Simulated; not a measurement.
**The 1T-NiO2 bilayer (AA) under a gate**

How does the 1T-NiO2 bilayer (AA) take up charge from its gate?

Program: an electronic-structure code. Level of theory: plane-wave DFT, PBE-D3(BJ), built-in PAW. Results are calculated unless marked as measured.

Report form: the programs' logs are mostly left out.

### Step 1. Set-up

The cell holds 6 atoms: 4 O and 2 Ni. Its edges and angles: a = 2.590 Å, b = 2.590 Å, c = 44.780 Å, α = 90.0°, β = 90.0°, γ = 120.0°. Regions: layer 1: 1T-NiO2, 3 atoms (2 O and 1 Ni); layer 2: 1T-NiO2, 3 atoms (2 O and 1 Ni). Vacuum lies along c.

Structure file:

```cif
data_structure
_symmetry_space_group_name_H-M 'P 1'
_symmetry_Int_Tables_number 1
_cell_length_a 2.5898
_cell_length_b 2.5898
_cell_length_c 44.7796
_cell_angle_alpha 90.000
_cell_angle_beta 90.000
_cell_angle_gamma 120.000
_cell_volume 260.11
loop_
_atom_site_label
_atom_site_type_symbol
_atom_site_fract_x
_atom_site_fract_y
_atom_site_fract_z
_atom_site_occupancy
O1 O 0.66667 0.33333 0.42318 1
Ni2 Ni 0.00000 0.00000 0.44540 1
O3 O 0.33333 0.66667 0.46762 1
O4 O 0.66667 0.33333 0.53238 1
Ni5 Ni 0.00000 0.00000 0.55460 1
O6 O 0.33333 0.66667 0.57682 1
```

### Step 2. Relaxation

The starting cell is a guess, so the in-plane lattice and the atoms are relaxed first, with the slab cut off from its images along the normal.

Input file input.yaml:

```yaml
crystal:
  lattice:
    - [2.589848, 0.0, 0.0]
    - [-1.294924, 2.2428741599, 0.0]
    - [0.0, 0.0, 44.7796383986]
  atoms:
    - { symbol: O, position: [0.6666666667, 0.3333333333, 0.4231834083] }
    - { symbol: Ni, position: [0.0, 0.0, 0.4454013099] }
    - { symbol: O, position: [0.3333333333, 0.6666666667, 0.4676192115] }
    - { symbol: O, position: [0.6666666667, 0.3333333333, 0.5323807885] }
    - { symbol: Ni, position: [0.0, 0.0, 0.5545986901] }
    - { symbol: O, position: [0.3333333333, 0.6666666667, 0.5768165917] }
  periodic: [true, true, false]
kpoints:
  mp_grid: { grid: [12, 12, 1] }
hamiltonian:
  xc: pbe
  dispersion: d3bj
scf:
  occupations: { method: fermi_dirac, width: 0.05 }
  convergence: { dr2_threshold: 1.0e-09 }
relax:
  f_tol: 0.004
  max_steps: 90
  cell: {}
output:
  write_potential: true
  write_density: true
  volumetric_format: npy
```

Launch:

```bash
$ dft run input.yaml --threads 4 --pin off --max-ram 12288MiB --backend cpu --events-out ev --progress --plain --runs-dir out
```

Elapsed: 29 s, on 4 threads of Intel Xeon Gold 6455B (Sapphire Rapids), shared host; peak memory 0.83 GiB; 1.8 min of CPU time.

This run has no spin polarisation, although Ni can carry a moment.

Step by step:

```
step  energy less that of the first step (eV)  largest force component (eV/Å)  volume (Å³)
   1                                   0.0000                          1.3232       260.11
   2                                  -0.7944                          0.6941       278.59
   3                                  -1.0837                          0.1978       298.10
   4                                  -1.0846                          0.1304       297.47
   5                                  -1.0886                          0.0061       300.55
   6                                  -1.0884                          0.0077       300.78
   7                                  -1.0885                          0.0006       300.71
  8*                                  -1.2208                          0.0113       300.71
   9                                  -1.2291                          0.0079       305.33
  10                                  -1.2281                          0.0158       306.59
  11                                  -1.2281                          0.0002       306.60
 12*                                  -1.2355                          0.0001       306.60
  13                                  -1.2354                          0.0000       306.70
 14*                                  -1.2355                          0.0000       306.70
```

Relaxation steps marked * repeat the geometry before them on a plane-wave basis chosen anew for their cell, so energy and pressure can jump there.

Forces are held to the 12 operations that the run works with; a distortion that breaks them can't arise in this run.

```
cell as run  before  after  change
      a (Å)   2.590  2.812  +8.6 %
      b (Å)   2.590  2.812  +8.6 %
```

The atoms that moved most (Å, along periodic axes as changes of fractional coordinates times the final cell, across vacuum about the mean position):

```
atom     dx     dy      dz  length
  O1  0.000  0.000   0.263   0.263
  O6  0.000  0.000  -0.263   0.263
 Ni5  0.000  0.000  -0.214   0.214
 Ni2  0.000  0.000   0.214   0.214
  O3  0.000  0.000   0.161   0.161
  O4  0.000  0.000  -0.161   0.161
```

Final coordinates:

```xyz
6
Lattice="2.8122 0.0000 0.0000 -1.4061 2.4355 0.0000 0.0000 0.0000 44.7796" Properties=species:S:1:pos:R:3
O     1.4061    0.8118   19.2130
Ni    0.0000    0.0000   20.1587
O     0.0000    1.6236   21.1008
O     1.4061    0.8118   23.6788
Ni    0.0000    0.0000   24.6210
O     0.0000    1.6236   25.5667
```

The lattice constant a goes from 2.590 to 2.812 Å.

### Step 3. Gated layer, added electrons 0, start network

The slab is cut off from its images along the normal. A charged sheet stands for each gate, the layer takes the opposite charge, and a barrier ahead of the sheet keeps electrons from leaking to it. The uncharged case sets the zero; a dense mesh is needed because few carriers fill a small part of the zone.

The cell differs from the one that the last finished run ended in (c 44.780 → 43.254 Å).

Input file input.yaml:

```yaml
crystal:
  lattice:
    - [2.8122418883, 0.0, 0.0]
    - [-1.4061209441, 2.4354729168, 0.0]
    - [0.0, 0.0, 43.2537298277]
  atoms:
    - { symbol: O, position: [0.6666666667, 0.3333333333, 0.42655281] }
    - { symbol: Ni, position: [0.0, 0.0, 0.4484173622] }
    - { symbol: O, position: [0.3333333333, 0.6666666667, 0.4701984643] }
    - { symbol: O, position: [0.6666666667, 0.3333333333, 0.5298015357] }
    - { symbol: Ni, position: [0.0, 0.0, 0.5515826378] }
    - { symbol: O, position: [0.3333333333, 0.6666666667, 0.57344719] }
  periodic: [true, true, false]
  symmetry: { detect: true }
kpoints:
  mp_grid: { grid: [66, 66, 1] }
  band_path:
    path: [[0, 0, 0], [0.5, 0, 0], [0.33333333, 0.33333333, 0], [0, 0, 0]]
    npoints: 16
hamiltonian:
  xc: pbe
  dispersion: d3bj
scf:
  occupations: { method: fermi_dirac, width: 0.02585 }
  convergence: { dr2_threshold: 1.0e-10 }
output:
  forces: true
  eigenvalues: true
  dos: { projected: true, e_range: [-3, 3], de: 0.01 }
  write_potential: true
  write_density: true
  volumetric_format: npy
  elf: true
external_charges:
  - { charge: 0, barrier: 10, axis: 3, height: 27.804, sigma: 0.25 }
```

It took 2 min on 4 threads; peak memory 2.8 GiB.

Numbers from this step:

```
gap on the k-mesh                                                                   : 1.040 eV
gap along the path                                                                  : 1.042 eV
smallest direct gap along the path                                                  : 1.320 eV
gap, the smaller of path and mesh                                                   : 1.040 eV
potential beyond the upper barrier and gate, less the barrier, from the Fermi level : 7.408 eV
```

Running mean over a fixed 2.7 Å (it still follows the layers) of the planar mean; beyond a gate it holds the 10 eV model barrier. Electron's electrostatic potential energy less the Fermi level against z:

```
z (Å)  electron's electrostatic potential energy less the Fermi level (eV)
    4                                                                 7.42
    6                                                                 7.42
    8                                                                 7.42
   10                                                                 7.42
   12                                                                 7.42
   14                                                                 7.42
   16                                                                 7.37
   18                                                                -1.66
   20                                                                -7.71
   22                                                                0.981
   24                                                                -9.71
   26                                                                 4.02
   28                                                                 13.1
   30                                                                 17.4
   32                                                                 17.4
   34                                                                 17.4
   36                                                                 17.4
   38                                                                 17.4
```

The density of states has structure finer than the step of the table below, so its rows give means over 0.2 eV, whole bins alone (the curve runs from -3 to 2.5 eV). Peaks (eV: height): -2.14: 13.7, -2.01: 23.7, -1.51: 12.0, -1.14: 11.5, 0.88: 13.2, 1.06: 17.5, 1.48: 11.7.

The density of states by energy, zero at the Fermi level of the run, which the smearing sets inside the gap; means over each step:

```
energy (eV)  density of states (states/eV a cell)
       -2.8                                  2.77
       -2.6                                  3.27
       -2.4                                  2.82
       -2.2                                  8.24
       -2.0                                  14.2
       -1.8                                  7.25
       -1.6                                  9.19
       -1.4                                  9.19
       -1.2                                  9.63
       -1.0                                  6.51
       -0.8                                  4.39
       -0.6                                  1.72
       -0.4                                     0
       -0.2                                     0
        0.0                                     0
        0.2                                     0
        0.4                                     0
        0.6                                  2.25
        0.8                                  6.41
        1.0                                  11.1
        1.2                                  5.88
        1.4                                  7.28
        1.6                                  5.82
        1.8                                 0.197
        2.0                                     0
```

Projected DOS per atom over height of the atomic layer and energy from the Fermi level. Layers: O Ni O O Ni O from below.

Ten even steps from '0' (0.00 states/eV) to '9' (4.15 states/eV), each cell a mean:
```
000000
000000
000000
121121
232232
343343
242242
010010
000000
000000
000000
000000
010010
131131
252252
352253
252252
272272
191191
111111
111111
010010
```
Columns: height of the atomic layer (Å) from 18.4 to 24.8 (not evenly spaced); rows upwards: energy from the Fermi level (eV) from -2.98 to 2.47.

Electronic bands along the path, in eV, zero at the Fermi level of the run, which the smearing sets inside the gap:

```
  point  band 27  band 28  band 29  band 30  band 31  band 32  band 33  band 34
      Γ    -1.58    -1.53    -0.84    -0.64     1.71     1.71     1.73     1.73
halfway    -1.34    -1.23    -0.98    -0.79     0.53     0.77     1.48     1.53
      M    -2.16    -2.11    -1.59    -1.54     1.06     1.07     1.59     1.64
halfway    -1.77    -1.70    -1.29    -1.19     0.98     1.07     1.21     1.25
      K    -1.34    -1.34    -1.27    -1.27     0.89     0.89     1.07     1.07
halfway    -1.17    -1.05    -1.00    -0.81     0.71     0.88     1.13     1.23
      Γ    -1.58    -1.53    -0.84    -0.64     1.71     1.71     1.73     1.73
```

Electrostatic potential energy in the ca plane at fractional y = 0.000, with atoms of Ni within 0.2 Å of it. With pseudopotentials it is smooth inside the atoms' cores, unlike the true potential.

Ten even steps from '0' (-66 eV) to '9' (0 eV), each cell a mean:
```
99999999999999999999961003899999972002799999
99999999999999999999985336899999986336899999
99999999999999999999988778999999998778999999
99999999999999999999998888999999998888999999
99999999999999999999988888999999998888999999
99999999999999999999987567899999987557899999
99999999999999999999973015899999983004899999
99999999999999999999961003899999971001799999
```
Columns run along c (16.0 Å, from fractional 0.25 to 0.62 of the cell; values clipped at the 3rd and 97th percentile), rows up along a (2.8 Å). Atoms in or near the plane, at fractional coordinates: Ni at (0.45, 0.00), Ni at (0.55, 0.00).

ELF in the ca plane at fractional y = 0.000, with atoms of Ni within 0.2 Å of it. It is the smooth field of the valence electrons, not physical close to the nuclei.

Ten even steps from '0' (0.00) to '9' (0.64), each cell a mean:
```
00000000000000000000125874210000124774210000
00000000000000000001222432221001222432221000
00000000000000000125763225763004774224775200
00000000000000000148995237995016996226997410
00000000000000000147984226984005885225986310
00000000000000000013442223442002442222443100
00000000000000000000123653210000123553210000
00000000000000000000136985210000136995210000
```
Columns run along c (16.0 Å, from fractional 0.25 to 0.62 of the cell), rows up along a (2.8 Å). Atoms in or near the plane, at fractional coordinates: Ni at (0.45, 0.00), Ni at (0.55, 0.00).

Valence density in the ca plane at fractional y = 0.000, with atoms of Ni within 0.2 Å of it. It is the smooth field of the valence electrons, not physical close to the nuclei.

Values in e/Å³, 5 rows by 16 columns, each cell a mean:
```
 0  0  0  0  0  0  0  0 12  2  0  0  6  9  0  0
 0  0  0  0  0  0  0  0  1  0  0  0  1  1  0  0
 0  0  0  0  0  0  0  0  0  1  0  0  0  0  0  0
 0  0  0  0  0  0  0  0  2  1  0  0  1  1  0  0
 0  0  0  0  0  0  0  0 22  3  0  0 10 15  0  0
```
Columns run along c (16.0 Å, from fractional 0.25 to 0.62 of the cell), rows up along a (2.8 Å). Atoms in or near the plane, at fractional coordinates: Ni at (0.45, 0.00), Ni at (0.55, 0.00).

The gap, the smaller of path and mesh, is 1.040 eV.

### Step 4. Gated layer, added electrons -1×10¹³ per cm², start atoms

input.yaml, the sections that differ from step 3:

```yaml
total_charge: 0.006849
kpoints:
  mp_grid: { grid: [66, 66, 1] }
output:
  forces: true
  eigenvalues: true
  write_potential: true
  write_density: true
  volumetric_format: npy
external_charges:
  - { charge: 0, barrier: 10, axis: 3, height: 27.804, sigma: 0.25 }
  - { charge: -0.006849, axis: 3, height: 29.304, sigma: 0.42 }
# crystal, hamiltonian, scf: as in step 3
```

Wall time 1.8 min (4 threads); peak memory 2.8 GiB.

This step gave:

- energy at zero smearing: -13944.2151 eV
- potential beyond the upper barrier and gate, less the barrier, from the Fermi level: 8.606 eV

Against the uncharged case this takes -1.20 V.

### Step 5. Gated layer, added electrons -2×10¹³ per cm², start atoms

Edit input.yaml of step 4 so:

```diff
@@ -14,3 +14,3 @@
   symmetry: { detect: true }
-total_charge: 0.006849
+total_charge: 0.013698
 kpoints:
@@ -31,2 +31,2 @@
   - { charge: 0, barrier: 10, axis: 3, height: 27.804, sigma: 0.25 }
-  - { charge: -0.006849, axis: 3, height: 29.304, sigma: 0.42 }
+  - { charge: -0.013698, axis: 3, height: 29.304, sigma: 0.42 }
```

Wall time 2 min (4 threads); peak memory 2.8 GiB.

Against the uncharged case this takes -1.94 V.

### Step 6. Gated layer, added electrons -4×10¹³ per cm², start atoms

Edit input.yaml of step 5 so:

```diff
@@ -14,3 +14,3 @@
   symmetry: { detect: true }
-total_charge: 0.013698
+total_charge: 0.027397
 kpoints:
@@ -31,2 +31,2 @@
   - { charge: 0, barrier: 10, axis: 3, height: 27.804, sigma: 0.25 }
-  - { charge: -0.013698, axis: 3, height: 29.304, sigma: 0.42 }
+  - { charge: -0.027397, axis: 3, height: 29.304, sigma: 0.42 }
```

It took 1.8 min on 4 threads; peak memory 2.8 GiB; 7 min of CPU time.

Against the uncharged case this takes -3.41 V.

### Step 7. Gated layer, added electrons -7×10¹³ per cm², start atoms

Edit input.yaml of step 6 so:

```diff
@@ -14,3 +14,3 @@
   symmetry: { detect: true }
-total_charge: 0.027397
+total_charge: 0.047944
 kpoints:
@@ -31,2 +31,2 @@
   - { charge: 0, barrier: 10, axis: 3, height: 27.804, sigma: 0.25 }
-  - { charge: -0.027397, axis: 3, height: 29.304, sigma: 0.42 }
+  - { charge: -0.047944, axis: 3, height: 29.304, sigma: 0.42 }
```

Elapsed: 2.5 min, on 4 threads; peak memory 2.8 GiB.

Against the uncharged case this takes -5.59 V.

### Step 8. Gated layer, added electrons -11×10¹³ per cm², start atoms

Edit input.yaml of step 7 so:

```diff
@@ -14,3 +14,3 @@
   symmetry: { detect: true }
-total_charge: 0.047944
+total_charge: 0.075341
 kpoints:
@@ -31,2 +31,2 @@
   - { charge: 0, barrier: 10, axis: 3, height: 27.804, sigma: 0.25 }
-  - { charge: -0.047944, axis: 3, height: 29.304, sigma: 0.42 }
+  - { charge: -0.075341, axis: 3, height: 29.304, sigma: 0.42 }
```

Elapsed: 2.6 min, on 4 threads; peak memory 2.8 GiB.

Running mean over a fixed 2.7 Å (it still follows the layers) of the planar mean; beyond a gate it holds the 10 eV model barrier. The electron's electrostatic potential energy less the Fermi level by z:

```
z (Å)  electron's electrostatic potential energy less the Fermi level (eV)
    4                                                                 7.77
    6                                                                 7.77
    8                                                                 7.77
   10                                                                 7.77
   12                                                                 7.77
   14                                                                 7.77
   16                                                                 7.72
   18                                                                -1.31
   20                                                                -7.35
   22                                                                 1.48
   24                                                                -9.05
   26                                                                 6.24
   28                                                                 19.0
   30                                                                 25.7
   32                                                                 25.9
   34                                                                 25.9
   36                                                                 25.9
   38                                                                 25.9
```

Against the uncharged case this takes -8.49 V.

(Part 1 of 2 ends here.)

[Logs are printed without paths, hosts, clocks, repeated set-up lines and the standing remarks that a program may print on its own settings, such as how far it seeks lower states.]

[Hosts, paths, dates, database ids (printed as entryN), source tags and the programs' standing remarks are cut or masked in the printed files.]

[Maps of the electrostatic potential energy from the program leave out the sawtooth potential of an applied field or a dipole correction, so their vacuum need not be flat; planar profiles and work functions include it.]

[The density of states shown here was stored with 400 of the rows of the run's finer table, so its peaks can read low, often by over a quarter, or be missed, and its means over a window can be off by a tenth or more.]
